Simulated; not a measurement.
# Dielectric response of AgBr (001) films, part 2 of 3

Wanted: ε of rocksalt AgBr (001) by finite fields on slabs, and the band edges against the vacuum where run.

Plane-wave DFT, PBE, built-in PAW (set soft_1); PAW set soft_1 (the session's first sound run).

So far, gap on the k-mesh (eV): step 2 (relaxing the film, 6 atoms, units 3) 0.849; step 10 (relaxation, 10 atoms, units 5) 0.739; step 11 (single point on the relaxed film, 10 atoms, units 5) 0.739; step 12 (atoms held, 10 atoms, units 5, field 0.1 V/Å) 0.710; step 13 (single point, 10 atoms, units 5, field -0.1 V/Å) 0.710.

### Step 15. Field on, atoms free, 10 atoms, units 5, field 0.05 V/Å

This step: plane-wave DFT, PBE, built-in PAW (set soft_1); PAW set soft_1.

The same pair of relaxations in the field for this thickness.

Input file input.yaml:

```yaml
crystal:
  lattice:
    - [4.08000613, 0.0, 0.0]
    - [0.0, 4.08000613, 0.0]
    - [0.0, 0.0, 29.54]
  atoms:
    - { symbol: Ag, position: [0.5, 0.5, 0.3035314398] }
    - { symbol: Br, position: [0.0, 0.0, 0.2964160017] }
    - { symbol: Ag, position: [0.0, 0.0, 0.3970069719] }
    - { symbol: Br, position: [0.5, 0.5, 0.4004712888] }
    - { symbol: Ag, position: [0.5, 0.5, 0.5000000027] }
    - { symbol: Br, position: [0.0, 0.0, 0.4999999964] }
    - { symbol: Ag, position: [0.0, 0.0, 0.6029930374] }
    - { symbol: Br, position: [0.5, 0.5, 0.5995287043] }
    - { symbol: Ag, position: [0.5, 0.5, 0.6964685654] }
    - { symbol: Br, position: [0.0, 0.0, 0.7035839917] }
kpoints:
  mp_grid: { grid: [6, 6, 1] }
hamiltonian:
  xc: pbe
  pseudopotentials: { kind: paw, paw: { folder: soft_1 } }
scf:
  occupations: { method: fixed }
  convergence: { dr2_threshold: 1.0e-10 }
efield:
  axis: 3
  dipole_correction: true
  ramp_position: 0.97
  ramp_width: 0.06
  amplitude: 0.05
relax:
  f_tol: 0.0006
  max_steps: 70
output:
  write_potential: true
  write_density: true
  volumetric_format: npy
```

Run with:

```sh
dft run input.yaml --threads 4 --pin off --max-ram 8192MiB --backend cpu --events-out ev --progress --plain --runs-dir out
```

Elapsed: 34 s, on 4 threads of Arm Neoverse V2, shared host; peak memory 1.1 GiB; 2.2 min of CPU time.

Relaxation path:

| step | energy less that of the first step (eV) | largest force component (eV/Å) |
| --- | --- | --- |
| 1 | 0.0000 | 0.0140 |
| 2 | -0.0002 | 0.0050 |
| 3 | -0.0002 | 0.0011 |
| 4 | -0.0002 | 0.0005 |
| 5 | -0.0002 | 0.0003 |

Forces are held to the 8 operations that the run works with; a distortion that breaks them can't arise in this run.

Final coordinates:

```cif
data_structure
_symmetry_space_group_name_H-M 'P 1'
_symmetry_Int_Tables_number 1
_cell_length_a 4.0800
_cell_length_b 4.0800
_cell_length_c 29.5400
_cell_angle_alpha 90.000
_cell_angle_beta 90.000
_cell_angle_gamma 90.000
_cell_volume 491.74
loop_
_atom_site_label
_atom_site_type_symbol
_atom_site_fract_x
_atom_site_fract_y
_atom_site_fract_z
_atom_site_occupancy
Ag1 Ag 0.50000 0.50000 0.30359 1
Br2 Br 0.00000 0.00000 0.29628 1
Ag3 Ag 0.00000 0.00000 0.39720 1
Br4 Br 0.50000 0.50000 0.40037 1
Ag5 Ag 0.50000 0.50000 0.50009 1
Br6 Br 0.00000 0.00000 0.49986 1
Ag7 Ag 0.00000 0.00000 0.60315 1
Br8 Br 0.50000 0.50000 0.59944 1
Ag9 Ag 0.50000 0.50000 0.69658 1
Br10 Br 0.00000 0.00000 0.70344 1
```

The relaxation took 5 steps and lowered the energy by 2.3e-4 eV; the largest force on the free atoms ends at 2.8e-4 eV/Å.

The dipole is 0.0655 e·Å, and the gap on the mesh 0.740 eV.

### Step 16. Relaxing in the field, 10 atoms, units 5, field -0.05 V/Å

input.yaml: that of step 15 with these lines changed.

```diff
@@ -29,3 +29,3 @@
   ramp_width: 0.06
-  amplitude: 0.05
+  amplitude: -0.05
 relax:
```

Run time: 34 s. Hardware: 4 threads; peak memory 1.1 GiB; 2.2 min of CPU time.

Relaxation path:

| step | energy less that of the first step (eV) | largest force component (eV/Å) |
| --- | --- | --- |
| 1 | 0.0000 | 0.0140 |
| 2 | -0.0002 | 0.0050 |
| 3 | -0.0002 | 0.0011 |
| 4 | -0.0002 | 0.0005 |
| 5 | -0.0002 | 0.0003 |

The run keeps the 8 symmetry operations that it works with, so distortions that break them were not tested.

The relaxation took 5 steps and lowered the energy by 2.3e-4 eV; the largest force on the free atoms ends at 2.8e-4 eV/Å.

The dipole is -0.0655 e·Å, and the gap on the mesh 0.740 eV.

### Step 17. Response with the atoms relaxed, 10 atoms, units 5

This step: plane-wave DFT, PBE, built-in PAW (set soft_1); response to a field along the normal, atoms relaxed; PAW set soft_1.

Local field over the applied field, running mean. From the potentials at -0.05 and 0.05 V/Å; running mean over 2.885 Å, taken twice. Local field over applied field against z:

| z (Å) | local field over applied field |
| --- | --- |
| 4.0 | 0.996 |
| 4.5 | 0.986 |
| 5.0 | 0.955 |
| 5.5 | 0.884 |
| 6.0 | 0.807 |
| 6.5 | 0.753 |
| 7.0 | 0.648 |
| 7.5 | 0.516 |
| 8.0 | 0.425 |
| 8.5 | 0.370 |
| 9.0 | 0.254 |
| 9.5 | 0.0993 |
| 10.0 | 0.0350 |
| 10.5 | 0.00455 |
| 11.0 | -0.0660 |
| 11.5 | -0.113 |
| 12.0 | -0.0919 |
| 12.5 | -0.00805 |
| 13.0 | 0.0322 |
| 13.5 | 0.0498 |
| 14.0 | 0.0959 |
| 14.5 | 0.163 |
| 15.0 | 0.166 |
| 15.5 | 0.101 |
| 16.0 | 0.0520 |
| 16.5 | 0.0335 |
| 17.0 | -0.00134 |
| 17.5 | -0.0869 |
| 18.0 | -0.114 |
| 18.5 | -0.0730 |
| 19.0 | 0.00112 |
| 19.5 | 0.0325 |
| 20.0 | 0.0900 |
| 20.5 | 0.242 |
| 21.0 | 0.363 |
| 21.5 | 0.422 |
| 22.0 | 0.506 |
| 22.5 | 0.637 |
| 23.0 | 0.747 |
| 23.5 | 0.802 |
| 24.0 | 0.877 |
| 24.5 | 0.951 |
| 25.0 | 0.985 |

The induced dipole is that of a conductor 14.24 Å thick.

### Step 18. Relaxing the film, 16 atoms, units 8

This step: plane-wave DFT, PBE, built-in PAW (set soft_1); PAW set soft_1.

System of this step: AgBr (001), 8 units. The cell holds 16 atoms: 8 Ag and 8 Br. Cell: a = 4.080 Å, b = 4.080 Å, c = 38.195 Å, α = 90.0°, β = 90.0°, γ = 90.0°. It derives from AgBr (rocksalt AgBr). Vacuum lies along c.

Input file input.yaml:

```yaml
crystal:
  lattice:
    - [4.08000613, 0.0, 0.0]
    - [0.0, 4.08000613, 0.0]
    - [0.0, 0.0, 38.195]
  atoms:
    - { symbol: Ag, position: [0.5, 0.5, 0.2356329362] }
    - { symbol: Br, position: [0.0, 0.0, 0.2356329362] }
    - { symbol: Ag, position: [0.0, 0.0, 0.311166383] }
    - { symbol: Br, position: [0.5, 0.5, 0.311166383] }
    - { symbol: Ag, position: [0.5, 0.5, 0.3866998298] }
    - { symbol: Br, position: [0.0, 0.0, 0.3866998298] }
    - { symbol: Ag, position: [0.0, 0.0, 0.4622332766] }
    - { symbol: Br, position: [0.5, 0.5, 0.4622332766] }
    - { symbol: Ag, position: [0.5, 0.5, 0.5377667234] }
    - { symbol: Br, position: [0.0, 0.0, 0.5377667234] }
    - { symbol: Ag, position: [0.0, 0.0, 0.6133001702] }
    - { symbol: Br, position: [0.5, 0.5, 0.6133001702] }
    - { symbol: Ag, position: [0.5, 0.5, 0.688833617] }
    - { symbol: Br, position: [0.0, 0.0, 0.688833617] }
    - { symbol: Ag, position: [0.0, 0.0, 0.7643670638] }
    - { symbol: Br, position: [0.5, 0.5, 0.7643670638] }
kpoints:
  mp_grid: { grid: [6, 6, 1] }
hamiltonian:
  xc: pbe
  pseudopotentials: { kind: paw, paw: { folder: soft_1 } }
scf:
  occupations: { method: fixed }
  convergence: { dr2_threshold: 1.0e-09 }
efield:
  axis: 3
  dipole_correction: true
  ramp_position: 0.97
  ramp_width: 0.06
relax:
  f_tol: 0.003
  max_steps: 100
output:
  write_potential: true
  write_density: true
  volumetric_format: npy
```

Elapsed: 1.7 min, on 4 threads; peak memory 1.9 GiB.

Relaxation path:

| step | energy less that of the first step (eV) | largest force component (eV/Å) |
| --- | --- | --- |
| 1 | 0.0000 | 0.2590 |
| 2 | -0.0630 | 0.0695 |
| 3 | -0.0783 | 0.0154 |
| 4 | -0.0807 | 0.0111 |
| 5 | -0.0809 | 0.0045 |
| 6 | -0.0809 | 0.0010 |

The run keeps the 8 symmetry operations that it works with, so distortions that break them were not tested.

The atoms that moved most (Å):

| atom | dx | dy | dz | length |
| --- | --- | --- | --- | --- |
| Br16 | 0.000 | 0.000 | 0.368 | 0.368 |
| Br2 | 0.000 | 0.000 | -0.368 | 0.368 |
| Ag3 | 0.000 | 0.000 | -0.295 | 0.295 |
| Ag13 | 0.000 | 0.000 | 0.295 | 0.295 |
| Br4 | 0.000 | 0.000 | -0.168 | 0.168 |
| Br14 | 0.000 | 0.000 | 0.168 | 0.168 |
| Ag1 | 0.000 | 0.000 | -0.145 | 0.145 |
| Ag15 | 0.000 | 0.000 | 0.145 | 0.145 |

Running mean over 2.885 Å of the planar mean; the ramp of the sawtooth is left out. Table of electron's electrostatic potential energy less the highest filled level by z:

| z (Å) | electron's electrostatic potential energy less the highest filled level (eV) |
| --- | --- |
| 4 | 5.39 |
| 5 | 5.38 |
| 6 | 5.25 |
| 7 | 2.91 |
| 8 | -1.60 |
| 9 | -2.45 |
| 10 | -2.22 |
| 11 | -2.51 |
| 12 | -2.41 |
| 13 | -1.92 |
| 14 | -2.23 |
| 15 | -2.38 |
| 16 | -2.06 |
| 17 | -2.35 |
| 18 | -2.37 |
| 19 | -1.99 |
| 20 | -2.31 |
| 21 | -2.40 |
| 22 | -2.06 |
| 23 | -2.35 |
| 24 | -2.32 |
| 25 | -1.91 |
| 26 | -2.33 |
| 27 | -2.51 |
| 28 | -2.20 |
| 29 | -2.46 |
| 30 | -2.00 |
| 31 | 1.89 |
| 32 | 5.13 |
| 33 | 5.38 |
| 34 | 5.39 |

The relaxation took 6 steps and lowered the energy by 0.081 eV; the largest force on the free atoms ends at 1.0e-3 eV/Å.

The gap is 0.70 eV, with the valence edge 5.39 eV and the conduction edge 4.68 eV under the upper vacuum level.

### Step 19. Comparing the runs

Times are for 4 threads of Arm Neoverse V2, shared host. Results by setting:

| no. | units | gap by band count (eV) | ionisation energy, upper face (eV) | electron affinity, upper face (eV) | time | memory (GiB) |
| --- | --- | --- | --- | --- | --- | --- |
| 1 | 3 | 0.8491 | 5.405 | 4.556 | 13 s | 0.73 |
| 2 | 5 | 0.7394 | 5.368 | 4.629 | 34 s | 1.1 |
| 3 | 8 | 0.7032 | 5.388 | 4.685 | 1.7 min | 1.9 |

The valence density, planar mean (3) oscillates, so the rows of the table below give means over windows of 1 Å about each position, cut where the curve ends. Its maxima inside the range that stand out by 2 % of the span (Å: e/Å³): 9.1: 1.39, 11.9: 1.40, 14.7: 1.39. Its minima: 10.4: 0.0687, 13.4: 0.0687.

The runs together. The valence density, planar mean by z; means over each step:

| z (Å) | 3 (e/Å³) | 5 (e/Å³) | 8 (e/Å³) |
| --- | --- | --- | --- |
| 5 | 3.1e-5 | 4.0e-5 | 5.6e-5 |
| 6 | 6.2e-4 | 8.0e-4 | 0.00114 |
| 7 | 0.0129 | 0.0169 | 0.0242 |
| 8 | 0.242 | 0.288 | 0.379 |
| 9 | 1.10 | 1.08 | 1.04 |
| 10 | 0.212 | 0.186 | 0.142 |
| 11 | 0.315 | 0.452 | 0.605 |
| 12 | 1.08 | 0.981 | 0.852 |
| 13 | 0.169 | 0.131 | 0.106 |
| 14 | 0.407 | 0.426 | 0.527 |
| 15 | 1.01 | 1.00 | 0.927 |
| 16 | 0.128 | 0.133 | 0.113 |
| 17 | 0.00623 | 0.401 | 0.619 |
| 18 | 3.1e-4 | 1.03 | 0.842 |
| 19 | 1.6e-5 | 0.140 | 0.104 |
| 20 | 0 | 0.608 | 0.614 |
| 21 | 0 | 0.842 | 0.848 |
| 22 | 0 | 0.0834 | 0.105 |
| 23 | 0 | 0.00409 | 0.712 |

### Step 20. The relaxed film, single point, 16 atoms, units 8

Input file input.yaml:

```yaml
crystal:
  lattice:
    - [4.08000613, 0.0, 0.0]
    - [0.0, 4.08000613, 0.0]
    - [0.0, 0.0, 38.195]
  atoms:
    - { symbol: Ag, position: [0.5, 0.5, 0.2318340067] }
    - { symbol: Br, position: [0.0, 0.0, 0.2260100222] }
    - { symbol: Ag, position: [0.0, 0.0, 0.3034496399] }
    - { symbol: Br, position: [0.5, 0.5, 0.3067729132] }
    - { symbol: Ag, position: [0.5, 0.5, 0.3844640294] }
    - { symbol: Br, position: [0.0, 0.0, 0.3830670007] }
    - { symbol: Ag, position: [0.0, 0.0, 0.4605832304] }
    - { symbol: Br, position: [0.5, 0.5, 0.4614411214] }
    - { symbol: Ag, position: [0.5, 0.5, 0.5394167689] }
    - { symbol: Br, position: [0.0, 0.0, 0.5385588792] }
    - { symbol: Ag, position: [0.0, 0.0, 0.6155359716] }
    - { symbol: Br, position: [0.5, 0.5, 0.6169329991] }
    - { symbol: Ag, position: [0.5, 0.5, 0.6965503601] }
    - { symbol: Br, position: [0.0, 0.0, 0.6932270867] }
    - { symbol: Ag, position: [0.0, 0.0, 0.7681659915] }
    - { symbol: Br, position: [0.5, 0.5, 0.773989979] }
kpoints:
  mp_grid: { grid: [6, 6, 1] }
hamiltonian:
  xc: pbe
  pseudopotentials: { kind: paw, paw: { folder: soft_1 } }
scf:
  occupations: { method: fixed }
  convergence: { dr2_threshold: 1.0e-09 }
efield:
  axis: 3
  dipole_correction: true
  ramp_position: 0.97
  ramp_width: 0.06
output:
  eigenvalues: true
  dos: { projected: true, e_range: [-7, 7] }
  write_potential: true
  write_density: true
  volumetric_format: npy
checkpoint:
  write: end8.run
  compress: false
  write_wavefunctions: false
```

It took 34 s on 4 threads; peak memory 2 GiB; 2.2 min of CPU time.

Running mean over 2.885 Å of the planar mean; the ramp of the sawtooth is left out. Electron's electrostatic potential energy less the highest filled level against z:

z (Å), electron's electrostatic potential energy less the highest filled level (eV) and a bar from the least value:
```
        4       5.39 ##############################
        5       5.38 ##############################
        6       5.25 #############################
        7       2.91 #####################
        8      -1.60 ###
        9      -2.45 
       10      -2.22 #
       11      -2.51 
       12      -2.41 
       13      -1.92 ##
       14      -2.23 #
       15      -2.38 
       16      -2.06 ##
       17      -2.35 #
       18      -2.37 #
       19      -1.99 ##
       20      -2.31 #
       21      -2.40 
       22      -2.06 ##
       23      -2.35 #
       24      -2.32 #
       25      -1.91 ##
       26      -2.33 #
       27      -2.51 
       28      -2.20 #
       29      -2.46 
       30      -2.00 ##
       31       1.89 #################
       32       5.13 #############################
       33       5.38 ##############################
       34       5.39 ##############################
```

The gap is 0.70 eV, with the valence edge 5.39 eV and the conduction edge 4.68 eV under the upper vacuum level.

### Step 21. Atoms held, 16 atoms, units 8, field 0.1 V/Å

input.yaml: that of step 20 with these lines changed.

```diff
@@ -29,3 +29,3 @@
   occupations: { method: fixed }
-  convergence: { dr2_threshold: 1.0e-09 }
+  convergence: { dr2_threshold: 1.0e-10 }
 efield:
@@ -35,5 +35,4 @@
   ramp_width: 0.06
+  amplitude: 0.1
 output:
-  eigenvalues: true
-  dos: { projected: true, e_range: [-7, 7] }
   write_potential: true
@@ -41,5 +40 @@
   volumetric_format: npy
-checkpoint:
-  write: end8.run
-  compress: false
-  write_wavefunctions: false
```

Run time: 34 s. Hardware: 4 threads; peak memory 2 GiB.

The dipole is 0.181 e·Å, and the gap on the mesh 0.562 eV.

### Step 22. Atoms held, 16 atoms, units 8, field -0.1 V/Å

input.yaml: that of step 21 with these lines changed.

```diff
@@ -35,3 +35,3 @@
   ramp_width: 0.06
-  amplitude: 0.1
+  amplitude: -0.1
 output:
```

Run time: 33 s. Hardware: 4 threads; peak memory 2 GiB.

The dipole is -0.181 e·Å, and the gap on the mesh 0.562 eV.

### Step 23. Response with the atoms held, 16 atoms, units 8

This step: plane-wave DFT, PBE, built-in PAW (set soft_1); response to a field along the normal, atoms held; PAW set soft_1.

Local field over the applied field, running mean. From the potentials at -0.1 and 0.1 V/Å; running mean over 2.885 Å, taken twice. The local field over applied field by z:

| z (Å) | local field over applied field |
| --- | --- |
| 4 | 0.991 |
| 5 | 0.967 |
| 6 | 0.857 |
| 7 | 0.648 |
| 8 | 0.406 |
| 9 | 0.241 |
| 10 | 0.178 |
| 11 | 0.171 |
| 12 | 0.174 |
| 13 | 0.176 |
| 14 | 0.175 |
| 15 | 0.173 |
| 16 | 0.173 |
| 17 | 0.173 |
| 18 | 0.173 |
| 19 | 0.174 |
| 20 | 0.173 |
| 21 | 0.173 |
| 22 | 0.173 |
| 23 | 0.173 |
| 24 | 0.175 |
| 25 | 0.176 |
| 26 | 0.175 |
| 27 | 0.171 |
| 28 | 0.175 |
| 29 | 0.222 |
| 30 | 0.366 |
| 31 | 0.599 |
| 32 | 0.823 |
| 33 | 0.953 |

The induced dipole is that of a conductor 19.63 Å thick.

### Step 24. Field on, atoms free, 16 atoms, units 8, field 0.05 V/Å

This step: plane-wave DFT, PBE, built-in PAW (set soft_1); PAW set soft_1.

input.yaml: that of step 22 with these lines changed.

```diff
@@ -35,3 +35,6 @@
   ramp_width: 0.06
-  amplitude: -0.1
+  amplitude: 0.05
+relax:
+  f_tol: 0.0006
+  max_steps: 70
 output:
```

The job ended after 81 s (4 threads; peak memory 1.9 GiB; 5.3 min of CPU time).

The relaxation took 5 steps and lowered the energy by 3.6e-4 eV; the largest force on the free atoms ends at 2.3e-4 eV/Å.

The dipole is 0.105 e·Å, and the gap on the mesh 0.696 eV.

### Step 25. Field on, atoms free, 16 atoms, units 8, field -0.05 V/Å

input.yaml: that of step 24 with these lines changed.

```diff
@@ -35,3 +35,3 @@
   ramp_width: 0.06
-  amplitude: 0.05
+  amplitude: -0.05
 relax:
```

Wall time 82 s (4 threads); peak memory 1.9 GiB; 5.4 min of CPU time.

The relaxation took 5 steps and lowered the energy by 3.6e-4 eV; the largest force on the free atoms ends at 2.3e-4 eV/Å.

The dipole is -0.105 e·Å, and the gap on the mesh 0.696 eV.

### Step 26. Response with the atoms relaxed, 16 atoms, units 8

This step: plane-wave DFT, PBE, built-in PAW (set soft_1); response to a field along the normal, atoms relaxed; PAW set soft_1.

Local field over the applied field, running mean. From the potentials at -0.05 and 0.05 V/Å; running mean over 2.885 Å, taken twice. The local field over applied field by z:

z (Å), local field over applied field and a bar from the least value:
```
        4      0.991 ##############################
        5      0.942 #############################
        6      0.799 #########################
        7      0.618 ####################
        8      0.415 ##############
        9      0.205 ########
       10      0.028 ###
       11     -0.076 
       12     -0.040 #
       13      0.049 ####
       14      0.102 #####
       15      0.078 #####
       16      0.033 ###
       17      0.016 ###
       18      0.038 ####
       19      0.045 ####
       20      0.044 ####
       21      0.018 ###
       22      0.032 ###
       23      0.057 ####
       24      0.109 ######
       25      0.053 ####
       26     -0.006 ##
       27     -0.090 
       28      0.017 ###
       29      0.143 ######
       30      0.393 #############
       31      0.566 ##################
       32      0.779 ########################
       33      0.915 ############################
```

The induced dipole is that of a conductor 22.72 Å thick.

### Step 27. Electronic ε from the series

This step: plane-wave DFT, PBE, built-in PAW (set soft_1); permittivity from the thickness series, atoms held; PAW set soft_1.

Each added layer adds t(1 − 1/ε) to the dipole term, so the slope against thickness gives ε without a choice of where the film ends.

Numbers from this step:

```yaml
slope: 0.8242
intercept_of_the_fit: 2.375 Å
eps_of_the_interior: 5.687
```

The equivalent conductor thickness by distance between the outer atoms:

| distance between the outer atoms (Å) | equivalent conductor thickness (Å) |
| --- | --- |
| 6.06 | 7.38 |
| 12.03 | 12.3 |
| 20.93 | 19.6 |

By hand, from the thinnest and the thickest film: slope = (19.629 − 7.377) / (20.930 − 6.062) = 0.824, so ε = 1/(1 − 0.824) = 5.68.

### Step 28. Static ε from the series

This step: plane-wave DFT, PBE, built-in PAW (set soft_1); permittivity from the thickness series, atoms relaxed; PAW set soft_1.

The same fit for the relaxed films. The nearer its slope lies to 1, the more ε hangs on small errors.

Numbers from this step:

```yaml
slope: 0.9480
intercept_of_the_fit: 2.866 Å
eps_of_the_interior: 19.24
```

The equivalent conductor thickness by distance between the outer atoms:

| distance between the outer atoms (Å) | equivalent conductor thickness (Å) |
| --- | --- |
| 6.06 | 8.63 |
| 12.03 | 14.2 |
| 20.93 | 22.7 |

By hand, from the thinnest and the thickest film: slope = (22.722 − 8.631) / (20.932 − 6.063) = 0.948, so ε = 1/(1 − 0.948) = 19.1. One nm of such a film has the capacitance of 3.9/19.1 = 0.20 nm of SiO₂ (its equivalent oxide thickness).

### Step 29. The bulk crystal

This step: plane-wave DFT, PBE, built-in PAW (set soft_1); PAW set soft_1.

System of this step: rocksalt AgBr. The structure is cubic, space group Fm-3m (No. 225). The conventional cell has a = 5.770 Å, b = 5.770 Å, c = 5.770 Å, α = 90.00°, β = 90.00°, γ = 90.00°. Nearest to Ag lie 6 Br at 2.88 Å. Nearest to Br lie 6 Ag at 2.88 Å. Farther neighbours and most contacts between anions are not listed.

Band edges are better read in the bulk than in a thin slab, where confinement and surface states shift them. The bulk run gives them against its mean potential.

Input file input.yaml:

```yaml
crystal:
  lattice:
    - [0.0, 2.885, 2.885]
    - [2.885, 0.0, 2.885]
    - [2.885, 2.885, 0.0]
  atoms:
    - { symbol: Ag, position: [0.0, 0.0, 0.0] }
    - { symbol: Br, position: [0.5, 0.5, 0.5] }
kpoints:
  mp_grid: { grid: [8, 8, 8] }
  band_path: { path: [VBM, CBM], npoints: 1 }
hamiltonian:
  xc: pbe
  pseudopotentials: { kind: paw, paw: { folder: soft_1 } }
scf:
  occupations: { method: fixed }
  convergence: { dr2_threshold: 1.0e-09 }
output:
  eigenvalues: true
checkpoint:
  write: bulk.run
  compress: false
  write_wavefunctions: false
```

The job ended after 1 s (4 threads; peak memory 0.28 GiB).

Numbers from this step:

| Quantity | Value |
| --- | --- |
| gap on the k-mesh | 0.6751 eV |
| gap along the path | 0.6751 eV |
| smallest direct gap along the path | 2.553 eV |
| gap, the smaller of path and mesh | 0.6751 eV |

The gap is 0.68 eV.

(Continued in part 3 of 3.)

[Logs are printed without paths, hosts, clocks, repeated set-up lines and the standing remarks that a program may print on its own settings, such as how far it seeks lower states.]

[Hosts, paths, dates, database ids (printed as entryN), source tags and the programs' standing remarks are cut or masked in the printed files.]

[Maps of the electrostatic potential energy from the program leave out the sawtooth potential of an applied field or a dipole correction, so their vacuum need not be flat; planar profiles and work functions include it.]
